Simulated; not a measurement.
# ZnCdTeSe (zincblende [001] superlattice): band gap by G0W0 on LDA

Wanted: the gap of ZnCdTeSe (zincblende [001] superlattice) with a many-body correction, and the time that it takes.

Main program and level: unnamed code; LDA, then G0W0 on it, plane waves, PAW.

Most raw output is cut from this account.

## 1. The structure

The cell holds 16 atoms: 4 Cd, 4 Se, 4 Zn and 4 Te. Its edges and angles: a = 4.248 Å, b = 4.238 Å, c = 23.997 Å, α = 90.0°, β = 90.0°, γ = 90.0°. It derives from CdSe. Regions: CdSe, 8 atoms (4 Cd and 4 Se); ZnTe, 8 atoms (4 Zn and 4 Te). The structure's axis is c.

The structure was relaxed with LDA. The runs that relaxed it are not among those shown. Spin-orbit coupling is left out unless a step names it. The default PAW set here is soft_2. Its files were made with PBE.

## 2. The LDA band structure

Levels along a band path and on the mesh show where this functional puts the band edges.

This step: DFT, LDA, plane waves, PAW.

Contents of input.yaml:

```yaml
crystal:
  lattice:
    - [4.2477516389, 0.0, 0.0]
    - [0.0, 4.2384241086, 0.0]
    - [0.0, 0.0, 23.9974504497]
  atoms:
    - { symbol: Cd, position: [0.0, 0.0, 0.0346465695] }
    - { symbol: Se, position: [0.5, 0.0, 0.097386858] }
    - { symbol: Cd, position: [0.5, 0.5, 0.1604098875] }
    - { symbol: Se, position: [0.0, 0.5, 0.2228865684] }
    - { symbol: Cd, position: [0.0, 0.0, 0.2857756091] }
    - { symbol: Se, position: [0.5, 0.0, 0.3482697111] }
    - { symbol: Cd, position: [0.5, 0.5, 0.4111120699] }
    - { symbol: Se, position: [0.0, 0.5, 0.4740668604] }
    - { symbol: Zn, position: [0.0, 0.0, 0.5266492238] }
    - { symbol: Te, position: [0.5, 0.0, 0.5885479153] }
    - { symbol: Zn, position: [0.5, 0.5, 0.6507445728] }
    - { symbol: Te, position: [0.0, 0.5, 0.7129711919] }
    - { symbol: Zn, position: [0.0, 0.0, 0.7754138374] }
    - { symbol: Te, position: [0.5, 0.0, 0.8376144462] }
    - { symbol: Zn, position: [0.5, 0.5, 0.9001038283] }
    - { symbol: Te, position: [0.0, 0.5, 0.9618497267] }
kpoints:
  mp_grid: { grid: [6, 6, 2] }
  band_path:
    path:
      - [[0.0, 0.0, 0.0], [0.5, 0.0, 0.0], [0.5, 0.5, 0.0], [0.0, 0.5, 0.0], [0.0, 0.0, 0.0], [0.0, 0.0, 0.5], [0.5, 0.0, 0.5], [0.5, 0.5, 0.5], [0.0, 0.5, 0.5], [0.0, 0.0, 0.5]]
      - [[0.5, 0.0, 0.0], [0.5, 0.0, 0.5]]
      - [[0.0, 0.5, 0.0], [0.0, 0.5, 0.5]]
      - [[0.5, 0.5, 0.0], [0.5, 0.5, 0.5]]
    npoints: 10
hamiltonian:
  xc: lda
scf:
  occupations: { method: fermi_dirac, width: 0.02 }
  n_extra_bands: 9
output:
  eigenvalues: true
  write_density: true
  write_potential: true
  elf: true
  volumetric_format: npy
```

On the command line:

```sh
> dft run input.yaml --threads 3 --pin off --max-ram 92160MiB --backend cuda --events-out ev --progress --plain --runs-dir out --devices 1 --max-vram 13GiB
```

It took 18 s on 1 × NVIDIA H100 80GB HBM3 (shared by 6 runs) with 3 threads of AMD EPYC 7R13 (Zen 3), shared host; peak memory 1.7 GiB.

This step gave:

| Quantity | Value |
| --- | --- |
| filled bands | 128 |
| gap | 0.4782 eV |
| valence top at | Γ |
| conduction bottom at | Γ |
| least direct gap | 0.4782 eV |

Over mesh and path the gap is 0.478 eV, direct, at k = Γ.

Electronic bands along the path, in eV, zero at the top of the highest nominally filled band:

| point | band 125 | band 126 | band 127 | band 128 | band 129 | band 130 | band 131 | band 132 |
| --- | --- | --- | --- | --- | --- | --- | --- | --- |
| Γ | -0.56 | -0.25 | -0.11 | 0.00 | 0.48 | 1.82 | 2.00 | 2.19 |
| halfway | -0.71 | -0.64 | -0.58 | -0.15 | 1.68 | 1.78 | 2.41 | 2.52 |
| X | -0.97 | -0.97 | -0.94 | -0.44 | 1.62 | 1.74 | 2.43 | 2.54 |
| halfway | -1.79 | -1.73 | -1.63 | -1.56 | 2.77 | 2.84 | 2.88 | 2.94 |
| S | -2.38 | -2.37 | -2.37 | -2.31 | 2.29 | 2.30 | 2.48 | 2.53 |
| halfway | -1.80 | -1.79 | -1.65 | -1.60 | 2.75 | 2.86 | 2.89 | 2.94 |
| Y | -0.99 | -0.99 | -0.96 | -0.91 | 1.71 | 1.74 | 2.50 | 2.53 |
| halfway | -0.69 | -0.65 | -0.61 | -0.31 | 1.68 | 1.85 | 2.53 | 2.57 |
| Γ | -0.56 | -0.25 | -0.11 | 0.00 | 0.48 | 1.82 | 2.00 | 2.19 |
| halfway | -0.50 | -0.45 | -0.12 | -0.01 | 0.67 | 1.55 | 2.13 | 2.18 |
| Z | -0.47 | -0.46 | -0.14 | -0.02 | 0.90 | 1.30 | 2.15 | 2.18 |
| halfway | -0.85 | -0.74 | -0.55 | -0.15 | 1.71 | 1.90 | 2.20 | 2.46 |
| U | -0.97 | -0.97 | -0.94 | -0.44 | 1.73 | 1.92 | 2.10 | 2.13 |
| halfway | -1.75 | -1.74 | -1.63 | -1.56 | 2.77 | 2.88 | 2.96 | 3.02 |
| R | -2.41 | -2.40 | -2.40 | -2.33 | 2.45 | 2.46 | 2.52 | 2.58 |
| halfway | -1.77 | -1.76 | -1.64 | -1.59 | 2.75 | 2.90 | 2.98 | 3.03 |
| T | -0.99 | -0.99 | -0.96 | -0.91 | 1.87 | 1.93 | 2.06 | 2.09 |
| halfway | -0.82 | -0.69 | -0.59 | -0.32 | 1.71 | 1.97 | 2.25 | 2.50 |
| Z | -0.47 | -0.46 | -0.14 | -0.02 | 0.90 | 1.30 | 2.15 | 2.18 |
| jump to X | -0.97 | -0.97 | -0.94 | -0.44 | 1.62 | 1.74 | 2.43 | 2.54 |
| halfway | -0.97 | -0.97 | -0.94 | -0.44 | 1.67 | 1.81 | 2.25 | 2.28 |
| U | -0.97 | -0.97 | -0.94 | -0.44 | 1.73 | 1.92 | 2.10 | 2.13 |
| jump to Y | -0.99 | -0.99 | -0.96 | -0.91 | 1.71 | 1.74 | 2.50 | 2.53 |
| halfway | -0.99 | -0.99 | -0.96 | -0.91 | 1.77 | 1.80 | 2.26 | 2.26 |
| T | -0.99 | -0.99 | -0.96 | -0.91 | 1.87 | 1.93 | 2.06 | 2.09 |
| jump to S | -2.38 | -2.37 | -2.37 | -2.31 | 2.29 | 2.30 | 2.48 | 2.53 |

ELF in the ca plane at fractional y = 0.000, with atoms of Cd and Se and Zn and Te within 0.2 Å of it. It is the smooth field of the valence electrons, not physical close to the nuclei.

Ten even steps from '0' (0.00) to '9' (0.86), each cell a mean:
```
46874211000000112578631110000001210012221000
34542245320000012344323543100001121124665310
22224788752000011222258876410000122357766641
11258988874100000123699888630000013676435663
01479735886200000026885368741000014763002565
01488513886200000026883158841000014752001565
01379867885200000125897688741000014764113564
12236898863000001122489887520000122477556652
23322477531000012233236765200001122236776520
35653222200000012466422321000001210012443100
47984211000000113599631100000011200002210000
```
Columns run along c (16.0 Å, from fractional 0.00 to 0.67 of the cell), rows up along a (4.2 Å). Atoms in or near the plane, at fractional coordinates: Cd at (0.03, 0.00), Se at (0.10, 0.50), Cd at (0.29, 0.00), Se at (0.35, 0.50), Zn at (0.53, 0.00), Te at (0.59, 0.50).

Valence density in the ca plane at fractional y = 0.000, with atoms of Cd and Se and Zn and Te within 0.2 Å of it. It is the smooth field of the valence electrons, not physical close to the nuclei.

Values in e/Å³, 6 rows by 16 columns, each cell a mean:
```
 0  8  3  0  0  0  0  7  1  0  0  0  0  7  0  0
 0  0  1  1  0  0  0  0  1  1  0  0  0  0  1  1
 0  0  3 13  0  0  0  0  5  6  0  0  0  0  5  5
 0  0  2  7  0  0  0  0  3  4  0  0  0  0  4  4
 0  1  1  0  0  0  0  1  0  0  0  0  0  1  0  0
 0 12  4  0  0  0  0 13  1  0  0  0  0 13  1  0
```
Columns run along c (16.0 Å, from fractional 0.22 to 0.89 of the cell), rows up along a (4.2 Å). Atoms in or near the plane, at fractional coordinates: Cd at (0.29, 0.00), Se at (0.35, 0.50), Zn at (0.53, 0.00), Te at (0.59, 0.50), Zn at (0.78, 0.00), Te at (0.84, 0.50).

## 3. One-shot GW

G0W0 replaces the xc potential by a self-energy built once from the orbitals of the start. Levels are corrected in the window of bands that the input names, at points of the mesh.

This step: G0W0 on LDA, plane waves, PAW.

input.yaml, the sections that differ from step 2:

```yaml
kpoints:
  mp_grid: { grid: [4, 4, 2] }
scf:
  occupations: { method: fixed }
gw:
  n_empty_bands: 1289
  ecut_chi: 120.0
  qp_bands: [v4, c4]
  qp_kpoints: band_edges
  screening: { model: contour_deformation }
# crystal, hamiltonian: as in step 2
# output: removed
```

Wall time 7.5 min (1 × NVIDIA H100 80GB HBM3 (shared by 6 runs) with 3 threads); peak memory 11 GiB; 12 min of CPU time.

This step gave:

- bands summed: 1417
- RPA ε∞ on this mesh (eigenvalues): 13.14, 18.40, 22.67
- plane waves in the screening matrix: 1303
- q-points in the mesh: 32
- G0W0 gap over the corrected points: 1.284 eV
- k of the valence top: 0, 0, 0
- k of the conduction bottom: 0, 0, 0
- starting gap on the mesh: 0.4735 eV
- Z at the valence top: 0.7464
- Z at the conduction bottom: 0.7725
- least direct G0W0 gap over the corrected points: 1.284 eV

Over 12 of 18 irreducible mesh points the G0W0 gap is 1.284 eV, direct, at k = Γ. The LDA gap of this run on the mesh is 0.473 eV. The two states that bound the G0W0 gap lie that far apart at the start, so the correction of the gap is 1.284 − 0.473 = +0.811 eV. The start of this run differs from the step before in mesh (6×6×2 and 4×4×2). The program marks 32 of the 96 corrected levels as in doubt (Σc rises), neither edge state among them.

Labels follow the order of the start: v1 is the top filled band, c1 the lowest empty one; levels that stay degenerate share a row, the window can cut a multiplet, doubted levels are not marked in this list, bands outside the window were not corrected, and the list may be a part of the corrected levels. Levels before and after the correction, in eV, zero at the valence-band top of each column:

|  | conduction bottom | valence top |
| --- | --- | --- |
| Kohn-Sham | 0.47 | 0.00 |
| G0W0 | 1.28 | 0.00 |

|  | level | occupation | energy (eV) |
| --- | --- | --- | --- |
| Kohn-Sham | Γ v4 | 2 | -0.559 |
| Kohn-Sham | Γ v3 | 2 | -0.253 |
| Kohn-Sham | Γ v2 | 2 | -0.110 |
| Kohn-Sham | Γ v1 | 2 | 0.000 |
| Kohn-Sham | Γ c1 | 0 | 0.473 |
| Kohn-Sham | Γ c2 | 0 | 1.812 |
| Kohn-Sham | Γ c3 | 0 | 1.991 |
| Kohn-Sham | Γ c4 | 0 | 2.176 |
| G0W0 | Γ v4 | 2 | -0.587 |
| G0W0 | Γ v3 | 2 | -0.208 |
| G0W0 | Γ v2 | 2 | -0.125 |
| G0W0 | Γ v1 | 2 | 0.000 |
| G0W0 | Γ c1 | 0 | 1.284 |
| G0W0 | Γ c2 | 0 | 2.562 |
| G0W0 | Γ c3 | 0 | 2.786 |
| G0W0 | Γ c4 | 0 | 2.891 |

The parts of the quasiparticle energy for the two states that bound the G0W0 gap, in eV on the run's own scale (QP = start + Σx + Σc − Vxc, with Σc at the quasiparticle energy):

| edge | k | band | start | Σx | Σc | Vxc | Z | QP |
| --- | --- | --- | --- | --- | --- | --- | --- | --- |
| valence top | Γ | 128 | 7.785 | −19.019 | 1.469 | −17.179 | 0.746 | 7.414 |
| conduction bottom | Γ | 129 | 8.258 | −10.509 | −3.266 | −14.215 | 0.772 | 8.698 |

## 4. Spin-orbit coupling

This run has two-component orbitals with spin-orbit coupling.

This step: DFT, LDA with spin-orbit coupling, plane waves, PAW.

Edit input.yaml of step 3 so:

```diff
@@ -23,3 +23,14 @@
 kpoints:
-  mp_grid: { grid: [4, 4, 2] }
+  mp_grid: { grid: [6, 6, 2] }
+  band_path:
+    path:
+      - [0.0, 0.0, 0.0]
+      - [0.5, 0.0, 0.0]
+      - [0.5, 0.5, 0.0]
+      - [0.0, 0.5, 0.0]
+      - [0.0, 0.0, 0.5]
+      - [0.5, 0.0, 0.5]
+      - [0.5, 0.5, 0.5]
+      - [0.0, 0.5, 0.5]
+    npoints: 1
 hamiltonian:
@@ -27,8 +38,8 @@
 scf:
-  occupations: { method: fixed }
-gw:
-  n_empty_bands: 1289
-  ecut_chi: 120.0
-  qp_bands: [v4, c4]
-  qp_kpoints: band_edges
-  screening: { model: contour_deformation }
+  occupations: { method: fermi_dirac, width: 0.02 }
+  n_extra_bands: 18
+magnetization:
+  noncollinear: true
+  spin_orbit: true
+output:
+  eigenvalues: true
```

Run time: 37 s. Hardware: 1 × NVIDIA H100 80GB HBM3 (shared by 6 runs) with 3 threads; peak memory 1.8 GiB.

This step gave:

| Quantity | Value |
| --- | --- |
| gap | 0.2800 eV |
| valence top at | Γ |
| conduction bottom at | Γ |
| least direct gap | 0.2800 eV |

Over mesh and listed points the gap is 0.280 eV, direct, at k = Γ. LDA+SOC against LDA: 0.280 − 0.478 = −0.198 eV, with the same mesh, set of files (read in its fully relativistic form for the spin-orbit run) and cutoff, and both edges at the same k points. The spin-orbit run sees mesh and listed points alone, so its gap is an upper bound: the coupling can move an edge off these points, the more so as this crystal has no centre of inversion, and the change over the zone, its sign included where it is small, is not known.

## 5. The runs together

Each gap is the least one over the points named; times are wall times on shared hosts, not benchmarks. A G0W0 time includes the run's own self-consistent start. Runs with listed points see these and the mesh alone, so an edge that moves elsewhere is missed. Rows marked * are further runs, not shown as steps, whose inputs differ from the G0W0 step on the same start in the columns given; solver thresholds can differ too.

| level | mesh | files, cutoff | bands summed, screening | points | gap (eV) | valence top | conduction bottom | least direct gap (eV) | time |
| --- | --- | --- | --- | --- | --- | --- | --- | --- | --- |
| LDA | 6×6×2 | soft_2 PAW, 420 eV | - | mesh and path | 0.478 | Γ | Γ | 0.478 | 18 s |
| LDA+SOC | 6×6×2 | soft_2 PAW, 420 eV | - | mesh and listed points | 0.280 | Γ | Γ | 0.280 | 37 s |
| G0W0@LDA* | 4×4×2 | soft_2 PAW, 420 eV | 454, 48 eV | 12 of 18 irreducible mesh points | 1.408 | Γ | Γ | 1.408 | 3.2 min |
| G0W0@LDA | 4×4×2 | soft_2 PAW, 420 eV | 1417, 120 eV | 12 of 18 irreducible mesh points | 1.284 | Γ | Γ | 1.284 | 7.5 min |

## 6. Results

```yaml
lda_gap_over_mesh_and_path: 0.478 eV, direct, at k = Γ
g0w0_lda_gap_over_12_of_18_irreducible_mesh_points: 1.284 eV, direct, at k = Γ
lda_soc_gap_over_mesh_and_listed_points: 0.280 eV
gw_settings: 4×4×2 mesh, 1289 empty bands, screening to 120 eV
known_limits: finite bands, screening cutoff and k mesh; no spin-orbit coupling in G0W0; d shells not analysed
```

**Reading.** Over 12 of 18 irreducible mesh points the G0W0 gap is 1.284 eV, direct, at k = Γ. The LDA gap of this run on the mesh is 0.473 eV. The two states that bound the G0W0 gap lie that far apart at the start, so the correction of the gap is 1.284 − 0.473 = +0.811 eV. The valence state moves by 7.414 − 7.785 = −0.371 eV and the conduction state by 8.698 − 8.258 = +0.440 eV, on the run's own scale; with 454 bands the edge states move by +0.037 and +0.972 eV, so the split between the edges depends on the bands and cutoff. Both edges that LDA shows over mesh and path lie at k points where levels were corrected. Levels at other points were not corrected, so a lower G0W0 gap elsewhere in the zone is not ruled out. From 454 bands and 48 eV to 1417 bands and 120 eV the gap moves by 1.284 − 1.408 = −0.124 eV; bands and screening cutoff rise together, so their parts are not told apart. Two runs can't test a law of convergence, so the limit is not known. LDA+SOC against LDA: 0.280 − 0.478 = −0.198 eV, with the same mesh, set of files (read in its fully relativistic form for the spin-orbit run) and cutoff, and both edges at the same k points. The spin-orbit run sees mesh and listed points alone, so its gap is an upper bound: the coupling can move an edge off these points, the more so as this crystal has no centre of inversion, and the change over the zone, its sign included where it is small, is not known. What spin-orbit coupling does to the G0W0 levels was not computed, so no sum with the G0W0 gap is formed. For the G0W0 step: the program marks 32 of the 96 corrected levels as in doubt (Σc rises), neither edge state among them. The G0W0 runs are scalar-relativistic. One-shot GW is known to converge slowly in bands for compounds with shallow d shells. The cell holds Cd and Zn; the filling of the d shell and its place against the gap were not analysed here. No pair of G0W0 runs that differ in the mesh alone is shown (4×4×2 is a supercell whose nearest images lie 17 Å apart), so the error from the mesh is not known here. G0W0 is shown with one set of atomic data (soft_2 PAW), so the error from the files is not known here.

[Paths, hosts, dates, memory and timing lines, banners, echoed tables and standing remarks are left out of the program output.]

[Logs are printed without paths, hosts, clocks, repeated set-up lines and the standing remarks that a program may print on its own settings, such as how far it seeks lower states.]

[Runs of the session that timed out or met a known fault of the program may be left out.]

[Cells called generated may have been cut or substituted from an entry of the Crystallography Open Database or the Materials Project.]

[Hosts, paths, dates, database ids (printed as entryN), source tags and the programs' standing remarks are cut or masked in the printed files.]

[Where an RPA ε∞ is given, it is that of the G0W0 mesh and is not shown converged in it. Names of k-points follow the symmetry that the program found, which can be lower than the space group named. Band edges on a path are those of the sampled points; other points can move an edge, and change direct to indirect where valleys lie close.]

[Hybrid gaps are those of their k-mesh and are not shown converged in it.]
